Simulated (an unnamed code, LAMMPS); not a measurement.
# Hybrid functionals on glassy 58ZnO-42GeO2 (mol %) (104 atoms), part 2 of 2

Wanted: a ladder of functionals for glassy 58ZnO-42GeO2 (mol %) (104 atoms) at one geometry.

unnamed code; Kohn-Sham DFT, PBE, PAW (set soft_2), plane waves.

The cell: 25 Zn, 18 Ge and 61 O. The quench rate of 200 K/ps is many orders above laboratory rates. The starting topology of bonds comes from the classical model. The Brillouin zone is sampled at Γ only, in a cell whose shortest periodic width is 11 Å.

So far. Step 7 (Functional PBEsol): Forces differ from the reference by 87 meV/Å r.m.s., 8.4 % of their size; the pressure by -4.8 GPa and the gap by -0.057 eV. Step 8 (Another setting: scf.mixing.algorithm = "msr1" and …): Forces differ from the reference by 0.01 meV/Å r.m.s., 0.001 % of their size.

### Step 10. The reference in detail

The comparisons rest on this run, so its electronic structure is set out here.

Neighbours are counted within 2.38 Å (O-Zn), 2.27 Å (O-Ge).

Length of the force by element and coordination:

```
element  coordination  atoms  mean length of the force (eV/Å)  spread  least  most
     Ge           all     18                             1.91   0.828  0.974   4.2
     Ge             4     17                             1.91   0.852  0.974   4.2
     Ge             5      1                             1.90       0   1.90  1.90
      O           all     61                             1.74   0.832  0.374  3.87
      O             2     17                             2.02   0.905  0.628  3.87
      O             3     38                             1.62   0.812  0.374  3.73
      O             4      6                             1.65   0.484  0.932  2.32
     Zn           all     25                             1.04   0.448  0.202  1.83
     Zn             3      1                             1.47       0   1.47  1.47
     Zn             4     24                             1.02   0.448  0.202  1.83
```

Löwdin charges by element and coordination (they lack the spilled electrons, 0.062 e an atom on average):

```
element  coordination  atoms  mean charge (e)  spread   least    most
     Ge           all     18             1.55   0.055    1.41    1.63
     Ge             4     17             1.56  0.0441    1.47    1.63
     Ge             5      1             1.41       0    1.41    1.41
      O           all     61           -0.953   0.122   -1.25  -0.750
      O             2     17           -0.816  0.0675  -0.972  -0.750
      O             3     38           -0.992  0.0843   -1.24  -0.804
      O             4      6            -1.10   0.104   -1.25  -0.992
     Zn           all     25             1.46  0.0168    1.44    1.50
     Zn             3      1             1.44       0    1.44    1.44
     Zn             4     24             1.47  0.0162    1.44    1.50
```

States in the cell by windows of 1 eV, zero at the Fermi level; the larger projections on atomic orbitals stand beside the total:

```
from (eV)  to (eV)  total   O p   Zn d  Zn s
      -10       -9   12.2   7.0    0.6   0.2
       -9       -8   12.6   7.1    1.4   0.4
       -8       -7   37.3  16.7   15.2   1.4
       -7       -6  109.9  33.1   69.1   2.2
       -6       -5  135.2  25.7  103.5   2.1
       -5       -4   70.4  32.2   30.1   2.2
       -4       -3   70.0  50.7   12.4   1.4
       -3       -2   81.3  68.6    8.7   0.6
       -2       -1   62.7  54.4    5.8   0.4
       -1        0   18.5  16.7    1.2   0.1
        0        1    2.0   0.2    0.0   0.9
        1        2    2.0   0.4    0.0   0.9
        2        3   10.4   2.3    0.1   3.5
        3        4   17.1   3.5    0.1   5.1
        4        5   21.2   4.0    0.1   6.0
```

The curve was stored every 0.10 eV, coarse against its broadening of 0.08 eV, so these counts are rough.

Between -26 and -10 eV lie 308 more states.

The levels nearest the highest filled one (over half full), pooled over k-points and spins:

```
level less the highest filled one (eV)  occupation
                                -0.450           2
                                -0.370           2
                                -0.322           2
                                -0.256           2
                                -0.112           2
                                     0           2
                                 0.831       0.001
                                  2.19           0
                                  2.62           0
                                  2.87           0
                                  2.99           0
                                  3.19           0
```

Electrostatic potential energy in the bc plane at fractional x = 0.125, with atoms of Zn and Ge and O within 0.2 Å of it. With pseudopotentials it is smooth inside the atoms' cores, unlike the true potential.

Ten even steps from '_' (-32 eV) to '@' (11 eV), each cell a mean:
```
@@@@%%##++==++##@@%%++++**::______::##@@@@@@@@@@@@@@@@@@@@@@@@@@
@@@@@@@@%%%%%%%%@@@@@@@@##--______--##@@@@@@@@@@@@@@@@@@@@@@@@@@
@@@@@@@@@@%%%%%%%%%%@@@@%%**----==**%%@@@@@@@@@@@@@@@@@@@@@@@@@@
@@@@@@@@@@%%##++==**%%%%==::==##%%%%@@@@@@@@@@@@@@@@@@@@@@@@@@@@
@@@@@@@@@@%%++--::++%%##..__::%%@@@@@@@@@@@@@@@@@@@@@@@@@@@@@@@@
@@@@@@@@%%%%##++==**%%%%**++##%%@@@@@@@@@@@@@@@@@@%%##**##%%@@@@
@@@@@@%%%%%%%%%%%%%%@@@@@@@@@@@@@@@@@@@@@@@@@@@@%%**--::--**%%@@
@@%%##==--==##%%@@@@@@@@@@@@@@@@@@@@@@@@@@@@@@@@%%++::..::++%%@@
@@##--______==%%@@@@@@@@@@@@@@@@@@@@@@@@@@@@@@@@@@##++==++##%%@@
@@##--______==%%@@@@@@@@@@%%++==##@@@@%%@@@@@@@@@@@@%%%%%%@@@@@@
@@%%**==::==##%%@@%%%%%%%%++____::##******%%@@@@@@@@@@@@@@@@@@@@
@@@@@@%%%%%%@@%%##++--==****....--**--::--**%%@@@@@@@@@@@@@@@@@@
@@@@@@@@@@@@@@%%++..____--##%%%%%%**--::--**%%@@@@@@@@@@@@@@@@@@
@@@@@@@@@@@@@@%%++..____--##@@@@@@%%##**==--++@@@@@@@@@@@@@@@@@@
@@@@@@%%%%@@@@%%##++--==**%%@@@@@@@@@@**______##@@@@@@@@@@@@@@@@
@@@@%%%%##%%%%@@@@%%%%%%@@@@@@@@@@@@@@%%--__::##@@@@@@@@@@@@@@@@
@@%%##****##%%@@@@@@%%**##@@@@@@@@@@@@@@@@%%####%%%%@@@@@@@@@@@@
@@##==++##%%%%@@@@@@%%**##@@@@@@@@@@@@@@@@%%######%%%%%%@@@@@@@@
@@%%####%%%%@@@@@@@@%%%%%%@@@@@@@@@@@@@@@@%%%%####==..::**@@@@@@
@@@@@@@@@@@@@@@@@@@@%%%%%%@@@@@@@@@@@@@@@@@@@@%%%%::____--%%@@@@
@@@@@@@@@@%%@@@@@@@@@@@@@@@@@@@@@@@@@@@@@@@@@@@@@@**----##@@@@%%
@@@@%%%%**++**%%@@@@####@@@@@@@@@@@@@@@@@@@@@@@@@@@@@@@@@@@@@@@@
@@@@%%++::..::**%%==____==%%######%%@@@@@@@@@@@@@@@@@@@@@@@@@@@@
@@%%%%++..__::++%%--____::++--::--**%%@@@@@@@@@@@@@@@@@@@@@@@@@@
```
Columns run along b (11.3 Å; values clipped at the 3rd and 97th percentile), rows up along c (11.3 Å). Atoms in or near the plane, at fractional coordinates: Zn at (0.13, 0.61), Zn at (0.33, 0.45), Ge at (0.47, 0.95), O at (0.47, 0.54), O at (0.66, 0.38), O at (0.34, 0.03), O at (0.83, 0.18).

Valence density in the bc plane at fractional x = 0.125, with atoms of Zn and Ge and O within 0.2 Å of it. It is the smooth field of the valence electrons, not physical close to the nuclei.

Ten steps, logarithmic in the rise over the least value, from '0' (0 e/Å³) to '9' (29 e/Å³), each cell a mean:
```
12112221123333897310000000000001
11100000011113797210000000000000
00000001100122332100000000000000
00001112211245421000000000000000
00012223321356421000000001100000
00012222211234310000000001111000
00011111100011110000000001343100
00123211000000000000000012454200
01379631000000111000011111222100
11379731000012443100111110000011
11134311000114665211111100000011
00001111123323554223211000000000
00000001268732222123221000000000
00000001268731000012443200000000
00000000123321000013565310000000
00111000011211000012455210000000
12222100012332000001222110000000
13332100012332000000011112221000
12322100011221000000000124553100
01110000001110000000000125664200
00000000001100000000000013543100
00011211123321000000000001111000
01124532246642111000000000000000
12224542246643343110000000000001
```
Columns run along b (11.3 Å), rows up along c (11.3 Å). Atoms in or near the plane, at fractional coordinates: Zn at (0.13, 0.61), Zn at (0.33, 0.45), Ge at (0.47, 0.95), O at (0.47, 0.54), O at (0.66, 0.38), O at (0.34, 0.03), O at (0.83, 0.18).

Mean Löwdin charges: Ge +1.55, O -0.95, Zn +1.46 e (they miss 0.70 % of the electrons, so they add up to more than the cell's charge). The largest share in the top eV of filled states is O p (90 % of the projected weight), and in the lowest eV of empty states Zn s (48 % of the projected weight).

### Step 11. Distances and neighbours

Bonds and neighbours are counted at the geometry of the runs.

Density 4.52 g/cm³, 13.84 Å³ an atom.

g(r), total and by pair (bins of 0.2 Å):

```
r (Å)  total   O-O  O-Zn  O-Ge  Zn-Zn  Zn-Ge  Ge-Ge
 1.60   0.60  0.00  0.00  2.98   0.00   0.00   0.00
 1.80   2.08  0.00  0.54  9.48   0.00   0.00   0.00
 2.00   2.04  0.00  7.13  0.14   0.00   0.00   0.00
 2.20   0.43  0.00  1.52  0.00   0.00   0.00   0.00
 2.40   0.07  0.05  0.19  0.00   0.00   0.00   0.00
 2.60   0.61  1.25  0.27  0.00   1.61   0.18   0.00
 2.80   1.30  3.04  0.29  0.06   2.10   0.47   0.00
 3.00   1.00  1.84  0.33  0.17   1.43   1.81   0.37
 3.20   1.02  1.25  0.36  0.41   1.46   3.09   2.04
 3.40   1.06  1.15  0.80  0.40   1.92   1.91   3.06
 3.60   1.12  1.21  0.86  1.00   1.40   2.17   0.00
 3.80   0.82  0.58  1.12  0.97   0.88   0.62   0.25
 4.00   0.91  0.60  1.23  1.37   0.35   0.48   0.88
 4.20   1.10  0.61  1.60  1.57   0.73   0.72   0.58
 4.40   1.12  0.52  1.42  2.10   0.66   0.72   0.70
 4.60   1.20  0.77  1.63  1.41   0.95   1.07   1.33
 4.80   1.03  0.97  1.23  1.06   0.47   0.88   1.06
 5.00   1.00  1.31  0.78  0.88   0.74   0.60   1.83
 5.20   0.90  1.15  0.66  0.69   1.02   1.09   1.05
 5.40   0.98  1.30  0.68  0.63   1.13   1.35   0.95
```

Bonds by pair of elements; cutoffs follow the first minimum of g(r), held within bounds set by covalent radii, and pairs that aren't listed don't count as bonded:

```
pair A-B  cutoff (Å)  bonds  mean length (Å)  spread (Å)  shortest (Å)  B about A  A about B
    O-Zn        2.38     99             2.01       0.091          1.84       1.62       3.96
    O-Ge        2.27     73             1.74       0.054          1.63       1.20       4.06
```

How many atoms have how many bonded neighbours:

```
element  mean   2   3   4  5
     Ge  4.06   0   0  17  1
      O  2.82  17  38   6  0
     Zn  3.96   0   1  24  0
```

Oxygen atoms by the number of network formers (Si, P, Ge, B, Al, As, Ga) bound to them:

```
network formers bound to O  O atoms  per cent
                         0        5       8.2
                         1       39      63.9
                         2       17      27.9
```

Network units: each former by its oxygen neighbours and how many of them bridge to another former:

```
former  O neighbours  bridging O  atoms
    Ge             4           1      5
    Ge             4           2      9
    Ge             4           3      2
    Ge             4           4      1
    Ge             5           1      1
```

Rings of the network by King's shortest-path rule, up to 12 atoms, one path for each pair of neighbours; H, halogens, alkali and alkaline-earth atoms are left out, and the last column divides by all other atoms, bonded or not:

```
ring size (atoms)  rings  per network atom
                4     16             0.154
                6     26              0.25
                8     59             0.567
               10     37             0.356
               12      8             0.077
```

For some of the pairs, g(r) has its first main peak near 2.8 Å (O-O), 2.0 Å (O-Zn), 1.7 Å (O-Ge), 3.2 Å (Zn-Ge) and 3.4 Å (Ge-Ge). By these cutoffs 94 % of Ge atoms have 4, 62 % of O atoms have 3 and 96 % of Zn atoms have 4 bonded neighbours. Counting bonds to Ge alone, not to Zn, 28 % of the oxygens join two of these atoms and 64 % one; 8 % join none. The commonest Ge unit has 4 oxygens, 2 of them shared with other formers (9 of 18 atoms). Rings of 8 atoms are the most common (40 % of those counted); sizes run from 4 to 12, where the search stops.

The surroundings of Ge28, which has 5 bonded neighbours where the commonest count for Ge is 4, nearest first, numbered as they follow in the input and with coordinates relative to it.

```
atom      x      y      z  distance (Å)  bonds  Löwdin charge (e)     Fx     Fy  Fz (eV/Å)
Ge28   0.00   0.00   0.00          0.00      5               1.41   1.50  -0.53      -1.04
 O71  -1.60   0.22   0.76          1.78      3              -0.98  -1.39   0.24       0.58
O102  -0.63  -1.34  -1.04          1.81      3              -0.98  -0.97  -0.76      -1.14
 O57   0.72  -0.67   1.57          1.85      3              -0.83   1.41   0.14      -0.28
 O53   1.72  -0.28  -0.73          1.89      3              -1.00  -0.58   0.13       0.83
 O94   0.23   1.88   0.45          1.94      4              -1.03   0.65   0.87      -0.73
Zn19  -1.71   2.19   0.93          2.93      4               1.46  -0.43  -0.89      -0.17
 Zn9   2.20  -1.83   0.68          2.95      4               1.46  -1.10   1.06      -0.02
 O97   0.44   1.07  -2.86          3.09      3              -0.98  -1.24   0.83       0.80
 Zn3  -2.88  -1.17   0.19          3.11      4               1.46   1.38   0.51       0.06
Zn22  -0.75  -0.59  -3.03          3.18      4               1.45   0.43  -0.62       0.01
Zn16   1.46   2.11   1.96          3.22      4               1.46  -0.24  -0.05       1.11
 O86  -2.22   0.70  -2.35          3.31      3              -1.02   3.04  -0.77      -1.32
Ge30   0.25  -1.04   3.19          3.37      4               1.63   0.91  -0.34       0.05
```

The column of bonds counts only the pairs O-Zn within 2.38 Å, O-Ge within 2.27 Å; other neighbours, such as metal atoms beside each other in a compound, aren't counted, and periodic images can show an atom twice.

### Step 12. Outcome

```json
{
 "free energy per atom": "-1873.8853 eV/atom",
 "pressure": "6.824 GPa",
 "r.m.s. force component": "1.038 eV/Å",
 "gap (highest filled to lowest empty level)": "0.8311 eV",
 "wall time of the 6 DFT runs": "8.3 min"
}
```

In words: In order of size, the gap is 0.725 eV (LDA), 0.775 eV (PBEsol), 0.831 eV (PBE), 1.27 eV (r2SCAN) and 2.44 eV (HSE06). Among the changes of functional, dispersion, potentials or spin set against this reference, functional HSE06 moves the forces most, by 221 meV/Å r.m.s. (21 %). The gap changes by +1.60 eV with HSE06.

The highest filled and lowest empty levels differ by 0.831 eV (at Γ alone); a semilocal functional tends to put such gaps too low. In a disordered cell it changes from sample to sample, and tail or defect levels can set it. With the cutoffs above, 94 % of Ge atoms have 4, 62 % of O atoms have 3 and 96 % of Zn atoms have 4 bonded neighbours.

Caveats: The force components of 1.0 eV/Å r.m.s. come partly from thermal motion and partly from the difference between the classical potential and DFT. The pressure of 6.8 GPa is that of one thermal frame, in which the classical model's bond lengths enter as well as the volume, without the kinetic term.

Measured cost of this study's runs, whether or not they are used above (Zn25Ge18O61, 104 atoms), on shared hosts:

| program | run | level | k-mesh | cutoff | hardware | runs | wall time |
| --- | --- | --- | --- | --- | --- | --- | --- |
| unnamed code | SCF and DOS | PBE | 1×1×1 | 420 eV | 4 threads of Intel Xeon 6975P-C (Granite Rapids) | 2 | 18 to 27 s each |
| unnamed code | SCF and DOS | HSE06 | 1×1×1 | 420 eV | 4 threads of Intel Xeon 6975P-C (Granite Rapids) | 1 | 6.1 min |
| unnamed code | SCF and DOS | r2SCAN | 1×1×1 | 500 eV | 4 threads of Intel Xeon 6975P-C (Granite Rapids) | 1 | 46 s |
| unnamed code | SCF and DOS | LDA | 1×1×1 | 420 eV | 4 threads of Intel Xeon 6975P-C (Granite Rapids) | 1 | 22 s |
| unnamed code | SCF and DOS | PBEsol | 1×1×1 | 420 eV | 4 threads of Intel Xeon 6975P-C (Granite Rapids) | 1 | 20 s |

[Logs are printed without paths, hosts, clocks, repeated set-up lines and the standing remarks that a program may print on its own settings, such as how far it seeks lower states.]

[Hosts, paths, dates, database ids (printed as entryN), source tags and the programs' standing remarks are cut or masked in the printed files.]
